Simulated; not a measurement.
# Magnetic state of free-standing triangular Co monolayer from several starts

Aim: find out whether free-standing triangular Co monolayer carries moments, and which collinear order costs least.

Main program and level: unnamed code; LDA; plane-wave spin-polarised DFT, collinear, PAW, relaxation of atoms; PAW set soft_1.

In doubt: warnings of the run leave room for a lower electronic state (step 5), so energies may not be the lowest and differences between runs may mislead.

## (1) Starting point

The cell holds 1 atom: 1 Co. Its edges and angles: a = 3.000 Å, b = 3.000 Å, c = 14.000 Å, α = 90.0°, β = 90.0°, γ = 120.0°. model lattice. Vacuum lies along c.

## (2) Coarse relaxation

The input, input.yaml:

```yaml
crystal:
  lattice:
    - [3.0, 0.0, 0.0]
    - [-1.5, 2.598076, 0.0]
    - [0.0, 0.0, 14.0]
  atoms:
    - { symbol: Co, position: [0.0, 0.0, 0.5], spin: 2.0 }
magnetization:
  spin_polarized: true
kpoints:
  mp_grid: { grid: [10, 10, 1] }
hamiltonian:
  xc: lda
  pseudopotentials: { kind: paw, paw: { folder: soft_1 }, xc_functional: pbe }
scf:
  occupations: { method: fermi_dirac, width: 0.15 }
  lower_state_search: "off"
relax:
  adjacent_minimum: "off"
  f_tol: 0.05
  max_steps: 40
```

The run is started by

```sh
dft run input.yaml --threads 4 --pin off --max-ram 8192MiB --backend cpu --events-out ev --progress --plain --runs-dir out
```

Numbers of over 12 decimals in the logs are rounded to 6 here.

Log:

```text
Engine: dft, aarch64-unknown-linux-gnu
Pseudopotentials: kind: paw
Pseudopotential: Co, paw, valence charge 17, recommended cutoff 420 eV (normal), soft_1/Co.paw
Functional definition: SPW92
  exchange = slater_x
  correlation = pw_c
Crystal: 1 atoms, lattice volume = 109.119 Å³
Basis set: ecut = 420 eV, 2075 PW (Γ)
Bands: 14, of which v1, the nominal top of the filled ones, is band 9 counted from 1 (8 counted from 0)
Symmetry: 24 space group operations
Space group: P6/mmm (ITA 191), of the structure as read, at distance tolerance 4.8e-5 Å
Magnetic group: BNS 191.233 (UNI 1463), of the structure as read, at distance tolerance 4.8e-5 Å
k-points: 14 of 100
Non-local potential: Co, projectors of the file, l = 0: 3, l = 1: 2, l = 2: 3, l = 3: 1
PAW form: soft (Blöchl's): semilocal exchange-correlation on the pseudo side does not see the compensation charge
PAW frozen core: Co, regenerated for the run's functional, and the local potential with it (the file was generated under x = pbe(κ = 0.804, μ = 0.219515), c = pbe(β = 0.066725))
PAW one-centre angular grid: Co, 590 points (default); XC on 64 Gauss nodes
Initial density: superposition of atomic densities (neutral atoms: chi_scale 0, normalization atom)
Starting moments: Σ|m| = 2 μB on 1 of 1 site
Initial wavefunctions: pseudopotential atomic-orbital guess
Functional: x = slater, c = lda
SCF iter   1: F=—  HF=-5059.883525 eV  |F-HF|=—  |Δ(HF+E_count)|=         —  Δρ=4.29e-2 (↑3.62e-2 ↓4.29e-2)  dr2=5.05e0  dr2_m=3.96e-2  M=1.768 μB ∫|m|=1.782 μB  β_m=0.30  ethr=3.10e-3  ⟨swp⟩=5.7  Hψ=2106  notcnv=0
preconditioner: auto → LDOS  [metal: Δε(μ)=0.019 eV  Ē_g=7.585 eV  σ=0.150 eV  W_gap=0.03  n_scr=8 (ndim 8)  ℏωp=10.7 eV  f_vac=0.692  D(μ)=4.80/eV (n_scr^D=54)]
spin=Collinear: LDOS preconditioning applied to the charge; magnetization (m = ρ↑ − ρ↓) channel mixes plain (no charge-response kernel on spin).
SCF iter   2: F=—  HF=-5059.479195 eV  |F-HF|=—  |Δ(HF+E_count)|=   4.04e-1  Δρ=2.50e-2 (↑2.50e-2 ↓1.49e-2)  dr2=1.61e0  dr2_m=3.53e-2  M=1.926 μB ∫|m|=1.940 μB  β_m=1.00  ethr=3.10e-3  ⟨swp⟩=2.3  Hψ=880  notcnv=0  defer=2
SCF iter   3: F=—  HF=-5059.297711 eV  |F-HF|=—  |Δ(HF+E_count)|=   1.81e-1  Δρ=1.38e-2 (↑1.38e-2 ↓4.07e-3)  dr2=2.86e-1  dr2_m=6.23e-2  M=2.053 μB ∫|m|=2.085 μB  β_m=1.00  ethr=3.10e-3  ⟨swp⟩=2.7  Hψ=642  notcnv=0  defer=2
SCF iter   4: F=—  HF=-5059.227032 eV  |F-HF|=—  |Δ(HF+E_count)|=   7.07e-2  Δρ=8.24e-3 (↑2.94e-3 ↓8.24e-3)  dr2=3.69e-2  dr2_m=2.36e-2  M=2.133 μB ∫|m|=2.181 μB  β_m=1.00  ethr=1.68e-3  ⟨swp⟩=2.6  Hψ=670  notcnv=0  defer=2
SCF iter   5: F=—  HF=-5059.235126 eV  |F-HF|=—  |Δ(HF+E_count)|=   8.09e-3  Δρ=3.41e-3 (↑1.98e-3 ↓3.41e-3)  dr2=1.88e-2  dr2_m=1.05e-3  M=2.145 μB ∫|m|=2.201 μB  β_m=1.00  ethr=2.17e-4  ⟨swp⟩=1.1  Hψ=416  notcnv=0  defer=2
SCF iter   6: F=—  HF=-5059.253668 eV  |F-HF|=—  |Δ(HF+E_count)|=   1.85e-2  Δρ=1.24e-3 (↑6.84e-4 ↓1.24e-3)  dr2=2.00e-3  dr2_m=1.98e-4  M=2.144 μB ∫|m|=2.202 μB  β_m=0.30  ethr=1.11e-4  ⟨swp⟩=2.1  Hψ=461  notcnv=0  defer=2
Mixer restart at iter 6: flushing history
spin-set hold released at iteration 6 (site moments contracting): the magnetisation degrees of freedom join the quasi-Newton model from the next iteration; the mixer history was flushed
SCF iter   7: F=—  HF=-5059.265117 eV  |F-HF|=—  |Δ(HF+E_count)|=   1.14e-2  Δρ=1.22e-3 (↑4.82e-4 ↓1.22e-3)  dr2=2.17e-3  dr2_m=1.78e-4  M=2.147 μB ∫|m|=2.208 μB  β_m=0.65  ethr=1.18e-5  ⟨swp⟩=1.4  Hψ=515  notcnv=0  defer=2
SCF iter   8: F=—  HF=-5059.276489 eV  |F-HF|=—  |Δ(HF+E_count)|=   1.14e-2  Δρ=5.17e-4 (↑5.17e-4 ↓4.35e-4)  dr2=2.34e-4  dr2_m=9.71e-5  M=2.149 μB ∫|m|=2.218 μB  β_m=0.64  ethr=1.18e-5  ⟨swp⟩=2.0  Hψ=745  notcnv=0  defer=2
SCF iter   9: F=—  HF=-5059.276604 eV  |F-HF|=—  |Δ(HF+E_count)|=   1.15e-4  Δρ=5.94e-4 (↑1.28e-4 ↓5.94e-4)  dr2=4.48e-4  dr2_m=6.38e-5  M=2.151 μB ∫|m|=2.220 μB  β_m=0.65  ethr=1.38e-6  ⟨swp⟩=2.6  Hψ=702  notcnv=0  defer=2
SCF iter  10: F=—  HF=-5059.276594 eV  |F-HF|=—  |Δ(HF+E_count)|=   9.70e-6  Δρ=8.09e-5 (↑7.66e-5 ↓8.09e-5)  dr2=1.43e-5  dr2_m=4.17e-6  M=2.148 μB ∫|m|=2.219 μB  β_m=0.65  ethr=1.38e-6  ⟨swp⟩=2.1  Hψ=504  notcnv=0  defer=2
SCF iter  11: F=—  HF=-5059.276613 eV  |F-HF|=—  |Δ(HF+E_count)|=   1.89e-5  Δρ=6.22e-5 (↑6.22e-5 ↓4.99e-5)  dr2=1.33e-5  dr2_m=8.83e-8  M=2.148 μB ∫|m|=2.219 μB  β_m=0.68  ethr=8.42e-8  ⟨swp⟩=2.1  Hψ=528  notcnv=0  defer=2
SCF iter  12: F=—  HF=-5059.276616 eV  |F-HF|=—  |Δ(HF+E_count)|=   3.23e-6  Δρ=1.26e-5 (↑1.26e-5 ↓1.19e-5)  dr2=1.70e-7  dr2_m=1.23e-7  M=2.148 μB ∫|m|=2.218 μB  β_m=0.74  ethr=7.82e-8  ⟨swp⟩=1.8  Hψ=473  notcnv=0  defer=2
iter 13 did not close the SCF: its close was put off for the exchange–correlation potential of the local minority spin (scf_convergence_deferred on its scf_iter line)
SCF iter  13: F=-5059.276616 eV  HF=-5059.276616 eV  |F-HF|=1.78e-8  |Δ(HF+E_count)|=   2.58e-7  Δρ=2.76e-6 (↑1.48e-6 ↓2.76e-6)  dr2=7.71e-9  dr2_m=2.02e-9  M=2.148 μB ∫|m|=2.218 μB  β_m=0.87  ethr=5.88e-10  ⟨swp⟩=4.1  Hψ=1184  notcnv=0
SCF iter  14: F=-5059.276616 eV  HF=-5059.276616 eV  |F-HF|=6.09e-11  |Δ(HF+E_count)|=   1.67e-8  Δρ=1.67e-7 (↑9.51e-8 ↓1.67e-7)  dr2=2.23e-11  dr2_m=9.01e-12  M=2.148 μB ∫|m|=2.218 μB  ethr=4.54e-11  ⟨swp⟩=2.0  Hψ=1121  notcnv=0
SCF 1 converged in 14 iterations: F = -5059.276616 eV  dr2 = 2.23e-11
[...]
relax step   1: F+E_penalty+E_count = -5059.27661644 eV  Δ(F+E_penalty+E_count) = +0.000e0 eV  max|allowed force component| = 0.000e0 eV/Å  Δτ_max = 0.0000 Å  (14 SCF iters, accepted)
SCF converged after 14 iterations
Magnetization: 2.1480 μB (9.5740 up, 7.4260 down)
Absolute magnetization: 2.2181 μB (∫|ρ↑−ρ↓|, with the PAW one-centre terms)
Spin contamination: 0.0377 ħ² per cell (⟨S²⟩ above its minimum at these occupations)
Per-site moments (μB) at R_I (Å): [(2.167119, 1.237500)]
Free energy (F): -5059.276616 eV
Harris-Foulkes:  -5059.276616 eV  (|F-HF|=6.09e-11)
Internal energy: -5058.983802 eV  (E = F + TS)
E sigma→0 (E₀):  -5059.130209 eV
Entropy (-TS):   -0.292815 eV (-292.815 meV/atom)
Fermi energy:    -2.455353 eV
--- Per-component energies (eV) ---
  E_band       = -588.920356
  E_kinetic    = 285.163916
  E_local      = -9719.143766  (includes V_loc(G=0)·N_el)
  E_nonlocal   = 444.418004
  E_hartree    = 4536.636063
  E_xc         = -85.302252
  E_vxc        = -110.112367  (∫ρ·V_xc dr)
  E_paw        = -1512.657030  (= ΣΔE_a)
  E_vpaw       = -562.518512  (= ΣTr[D̂ρ^β])
  E_aug_tail   = -0.000024  (compensation charges beyond the density's cutoff)
  E_ewald      = 991.483037
  E_core_change = 0.418251  (= ΣΔE_core)
  E_smearing   = -0.292815  (= −TS)
  E_closure    = -0.000000  (closes the sum)
  Σ components = -5059.276616   (vs F -5059.276616, Δ=0.00e0)
--- Forces (eV/Å), atoms counted from 1 ---
  atom   1  Co     0.00000000     0.00000000     0.00000000
  max |Σ_I F_I| component: 3.94e-31 eV/Å
--- Relaxed structure (1 steps of the walk, 1 accepted, 0 SCFs on fresh bases) ---
  F+E_penalty+E_count = -5059.27661644 eV   max|allowed force component| = 0.000e0 eV/Å
  atoms:
    - { symbol: Co, position: [0.0, 0.0, 0.5] }
```

It took 1.5 s on 4 threads of Arm Neoverse V1, shared host; peak memory 0.32 GiB; 4.8 s of CPU time.

The forces vanish from the start, and no atom moves.

## (3) Relaxing the structure

input.yaml, the sections that differ from step 2:

```yaml
crystal:
  lattice:
    - [2.99999988, 0.0, 0.0]
    - [-1.49999994, 2.59807611, 0.0]
    - [0.0, 0.0, 14.0]
  atoms:
    - { symbol: Co, position: [0.0, 0.0, 0.5], spin: 2.0 }
kpoints:
  mp_grid: { grid: [14, 14, 1] }
relax:
  adjacent_minimum: "off"
  f_tol: 0.01
  max_steps: 60
# magnetization, hamiltonian, scf: as in step 2
```

Log:

```text
[...]
Crystal: 1 atoms, lattice volume = 109.119 Å³
Basis set: ecut = 420 eV, 2075 PW (Γ)
Bands: 14, of which v1, the nominal top of the filled ones, is band 9 counted from 1 (8 counted from 0)
[... 1 set-up line as in the run before ...]
[...]
k-points: 24 of 196
[...]
Starting moments: Σ|m| = 2 μB on 1 of 1 site
[...]
SCF iter   1: F=—  HF=-5059.883504 eV  |F-HF|=—  |Δ(HF+E_count)|=         —  Δρ=4.10e-2 (↑3.65e-2 ↓4.10e-2)  dr2=4.85e0  dr2_m=3.30e-2  M=1.817 μB ∫|m|=1.822 μB  β_m=0.30  ethr=3.10e-3  ⟨swp⟩=5.7  Hψ=3586  notcnv=0
[...]
SCF iter  14: F=-5059.270301 eV  HF=-5059.270301 eV  |F-HF|=1.73e-10  |Δ(HF+E_count)|=   5.15e-8  Δρ=2.74e-7 (↑1.58e-7 ↓2.74e-7)  dr2=1.26e-10  dr2_m=1.49e-11  M=2.126 μB ∫|m|=2.205 μB  ethr=4.44e-11  ⟨swp⟩=2.0  Hψ=1891  notcnv=0
SCF 1 converged in 14 iterations: F = -5059.270301 eV  dr2 = 1.26e-10
[...]
relax step   1: F+E_penalty+E_count = -5059.27030126 eV  Δ(F+E_penalty+E_count) = +0.000e0 eV  max|allowed force component| = 0.000e0 eV/Å  Δτ_max = 0.0000 Å  (14 SCF iters, accepted)
SCF converged after 14 iterations
Magnetization: 2.1256 μB (9.5628 up, 7.4372 down)
Absolute magnetization: 2.2051 μB (∫|ρ↑−ρ↓|, with the PAW one-centre terms)
[...]
Per-site moments (μB) at R_I (Å): [(2.150303, 1.237500)]
Free energy (F): -5059.270301 eV
[...]
Internal energy: -5058.969885 eV  (E = F + TS)
E sigma→0 (E₀):  -5059.120093 eV
Entropy (-TS):   -0.300416 eV (-300.416 meV/atom)
Fermi energy:    -2.445021 eV
[...]
--- Relaxed structure (1 steps of the walk, 1 accepted, 0 SCFs on fresh bases) ---
  F+E_penalty+E_count = -5059.27030126 eV   max|allowed force component| = 0.000e0 eV/Å
  atoms:
    - { symbol: Co, position: [0.0, 0.0, 0.5] }
```

Elapsed: 2.3 s, on 4 threads; peak memory 0.35 GiB.

The forces vanish from the start, and no atom moves.

## (4) Run 1 (ferro +)

The first start has every moment pointing the same way.

input.yaml, the sections that differ from step 3:

```yaml
scf:
  occupations: { method: fermi_dirac, width: 0.15 }
checkpoint:
  write: ground.run
  compress: false
  write_wavefunctions: false
  write_every: 100000
# crystal, magnetization, kpoints, hamiltonian: as in step 3
# relax: removed
```

Log:

```text
[...]
Crystal: 1 atoms, lattice volume = 109.119 Å³
Basis set: ecut = 420 eV, 2075 PW (Γ)
Bands: 14, of which v1, the nominal top of the filled ones, is band 9 counted from 1 (8 counted from 0)
[... 1 set-up line as in the run before ...]
[...]
k-points: 24 of 196
[...]
Starting moments: Σ|m| = 2 μB on 1 of 1 site
[...]
SCF iter   1: F=—  HF=-5058.693809 eV  |F-HF|=—  |Δ(HF+E_count)|=         —  Δρ=3.12e-2 (↑3.12e-2 ↓8.47e-3)  dr2=7.11e-1  dr2_m=3.40e-1  M=2.248 μB ∫|m|=2.283 μB  β_m=0.30  ethr=3.10e-3  ⟨swp⟩=5.8  Hψ=3593  notcnv=0
[...]
SCF iter  11: F=-5059.270301 eV  HF=-5059.270301 eV  |F-HF|=9.09e-13  |Δ(HF+E_count)|=  7.09e-11  Δρ=1.08e-7 (↑2.38e-8 ↓1.08e-7)  dr2=6.45e-12  dr2_m=3.64e-12  M=2.126 μB ∫|m|=2.205 μB  ethr=3.25e-12  ⟨swp⟩=1.0  Hψ=1679  notcnv=0
SCF 1 converged in 11 iterations: F = -5059.270301 eV  dr2 = 6.45e-12
[...]
SCF converged after 11 iterations
an eigenvalue changed by more than its tolerance at an iteration that met the thresholds in force, so the SCF went on 1 time: the last check found none over its tolerance
Magnetization: 2.1256 μB (9.5628 up, 7.4372 down)
Absolute magnetization: 2.2051 μB (∫|ρ↑−ρ↓|, with the PAW one-centre terms)
[...]
Per-site moments (μB) at R_I (Å): [(2.150305, 1.237500)]
Free energy (F): -5059.270301 eV
[...]
Internal energy: -5058.969886 eV  (E = F + TS)
E sigma→0 (E₀):  -5059.120093 eV
Entropy (-TS):   -0.300416 eV (-300.416 meV/atom)
Fermi energy:    -2.445025 eV
[...]
```

Wall time 2.6 s (4 threads); peak memory 0.35 GiB; 8 s of CPU time.

The column dr2 measures how far the density is from self-consistency, as an energy; F and HF (Harris–Foulkes) agree once it is small.

Site moment by atom:

```csv
atom,site moment (μB)
Co1,2.15
```

The run ends ferromagnetic, with moments up to 2.15 μB.

## (5) Order 2, typed as antiferro q=(0,1/2,0) +−

Wavevectors q are in fractions of the reciprocal vectors of the first cell as typed.

Now an order with opposed moments, at the same cutoff and smearing.

The cell is doubled to 2 atoms to hold this order.

input.yaml, the sections that differ from step 4:

```yaml
crystal:
  lattice:
    - [2.99999988, 0.0, 0.0]
    - [-2.99999988, 5.19615222, 0.0]
    - [0.0, 0.0, 14.0]
  atoms:
    - { symbol: Co, position: [0.0, 0.0, 0.5], spin: 2.0 }
    - { symbol: Co, position: [0.0, 0.5, 0.5], spin: -2.0 }
kpoints:
  mp_grid: { grid: [14, 7, 1] }
output:
  write_density: true
  write_potential: true
  elf: true
  volumetric_format: npy
# magnetization, hamiltonian, scf, checkpoint: as in step 4
```

Log:

```text
band count auto-derived: 24 (N_el = 34.0; filled up to band 17; 23 by the electrons, moments and atoms)
[...]
Crystal: 2 atoms, lattice volume = 218.238 Å³
Basis set: ecut = 420 eV, 4213 PW (Γ)
Bands: 24, of which v1, the nominal top of the filled ones, is band 17 counted from 1 (16 counted from 0)
Symmetry: 8 space group operations
[...]
k-points: 32 of 98
[...]
Starting moments: Σ|m| = 4 μB on 2 of 2 sites
Starting magnetic order: antiferromagnet; a translation exchanges its spin sublattices: spin-degenerate at every k-point
[...]
the translation (0, 0.5, 0) carries every atom to within crystal.symmetry.tolerance of an atom of its element with the starting moment reversed, but both spin channels are solved: the dense FFT box has an odd point count along it
SCF iter   1: F=—  HF=-10117.052519 eV  |F-HF|=—  |Δ(HF+E_count)|=         —  Δρ=2.09e-2 (↑2.09e-2 ↓2.09e-2)  dr2=1.71e0  dr2_m=4.19e-1  M=0.000 μB ∫|m|=4.518 μB  β_m=0.30  ethr=3.10e-3  ⟨swp⟩=6.9  Hψ=7190  notcnv=0
[...]
SCF iter  15: F=-10118.316702 eV  HF=-10118.316702 eV  |F-HF|=1.09e-10  |Δ(HF+E_count)|=   2.18e-9  Δρ=2.12e-7 (↑1.04e-7 ↓2.12e-7)  dr2=1.22e-10  dr2_m=2.04e-11  M=0.000 μB ∫|m|=4.308 μB  ethr=2.62e-12  ⟨swp⟩=1.0  Hψ=4541  notcnv=0
SCF 1 converged in 15 iterations: F = -10118.316702 eV  dr2 = 1.22e-10
[...]
WARN: an SCF from ferromagnetic starting moments (-2.05, -2.05 Bohr magnetons, atom by atom) was not made, by what the run has read of turns of its moments that order reads lower: the deck asks for what bars it, or types moments that do (magnetization.spin_polarized, in the input reference, names some of the keys), or the run goes by scf.lower_state_search: light, the default, which as a rule tries one only behind a  [...]
WARN: The output density's exchange-correlation potential varies sharply where the density is thin. Do not read a vacuum level from v_tot or v_xc, or from such a field of the output density. On a cell that repeats whose density bears no net charge and no dipole along the vacuum's axis use v_es (v_loc + v_h of the components); under efield.dipole_correction with no amplitude use v_es + v_field, which holds any externa [...]
SCF converged after 15 iterations
[...]
Magnetization: 0.0000 μB (17.0000 up, 17.0000 down)
Absolute magnetization: 4.3081 μB (∫|ρ↑−ρ↓|, with the PAW one-centre terms)
[...]
Per-site moments (μB) at R_I (Å): [(2.098826, 1.2374999505), (-2.098824, 1.2374999505)]
Free energy (F): -10118.316702 eV
[...]
Internal energy: -10117.573849 eV  (E = F + TS)
E sigma→0 (E₀):  -10117.945275 eV
Entropy (-TS):   -0.742853 eV (-371.426 meV/atom)
Fermi energy:    -2.396988 eV
[...]
--- Band table (eV; the first three rows and the last of 64) ---
  k-point 0 ↑: bands = [... 13 lower, -4.0220, -3.0650, -2.4745, -2.4229, -2.1015, -2.0487, -1.1852, -0.7449, ... 3 higher]
  k-point 1 ↑: bands = [... 13 lower, -4.0215, -3.1231, -2.4928, -2.4772, -2.1020, -2.0704, -1.6162, -0.9969, ... 3 higher]
  k-point 2 ↑: bands = [... 13 lower, -4.0206, -3.4527, -2.6158, -2.5399, -2.4833, -2.1198, -2.1033, -0.5143, ... 3 higher]
  k-point 31 ↓: bands = [... 13 lower, -3.0483, -3.0094, -2.8237, -2.3834, -2.2587, -1.3934, -0.6632, 3.3584, ... 3 higher]
```

Run time: 14 s. Hardware: 4 threads; peak memory 0.72 GiB; 49 s of CPU time.

Site moment by atom:

```csv
atom,site moment (μB)
Co1,2.10
Co2,-2.10
```

The run ends antiferromagnetic, with moments up to 2.10 μB, 112 meV an atom above the first run in free energy.

## (6) The states side by side

Lowest of the starts tried; no proof of the ground state. Ranking, by row:

```csv
typed order,final state,order kept,energy over the lowest (meV an atom),energy (meV a magnetic atom),largest moment (μB),net moment (μB a cell),atoms
ferro +,ferromagnetic,yes,0,0,2.15,2.126,1
"antiferro q=(0,1/2,0) +-",antiferromagnetic,yes,112,112,2.099,0,2
```

## (7) What came out

```
lowest state found                : ferromagnetic (typed ferro +)
largest site moment in that state : 2.15 μB
net moment a cell in that state   : 2.13 μB
next state                        : antiferromagnetic, 112 meV a magnetic atom higher
```

In words: Of the runs that finished, the ferromagnetic state from the start «ferro +» lies lowest, with moments up to 2.15 μB, 112 meV a magnetic atom below the next, an antiferromagnetic state. The moments on Co change by no more than 3 % between the orders, so they keep their size. These are free energies at a smearing of 0.15 eV; extrapolated to zero width the step to the next state is 147 meV a magnetic atom.

To bear in mind: Only free energies at a smearing of 0.15 eV are compared; with states at the Fermi level the differences shift at zero width. Only 2 distinct collinear end states were compared; further patterns, canted and longer-period orders are not in the ranking.

[Logs and program files are shortened in this print: banners, set-up blocks, solver, clock and traceback lines can be left out without a mark of their own.]

[Logs are printed without paths, hosts, clocks, repeated set-up lines and the standing remarks that a program may print on its own settings, such as how far it seeks lower states.]

[Hosts, paths, dates, database ids (printed as entryN), source tags and the programs' standing remarks are cut or masked in the printed files.]

[Where a cell is said to come from a database of computed structures, the database is the Materials Project.]
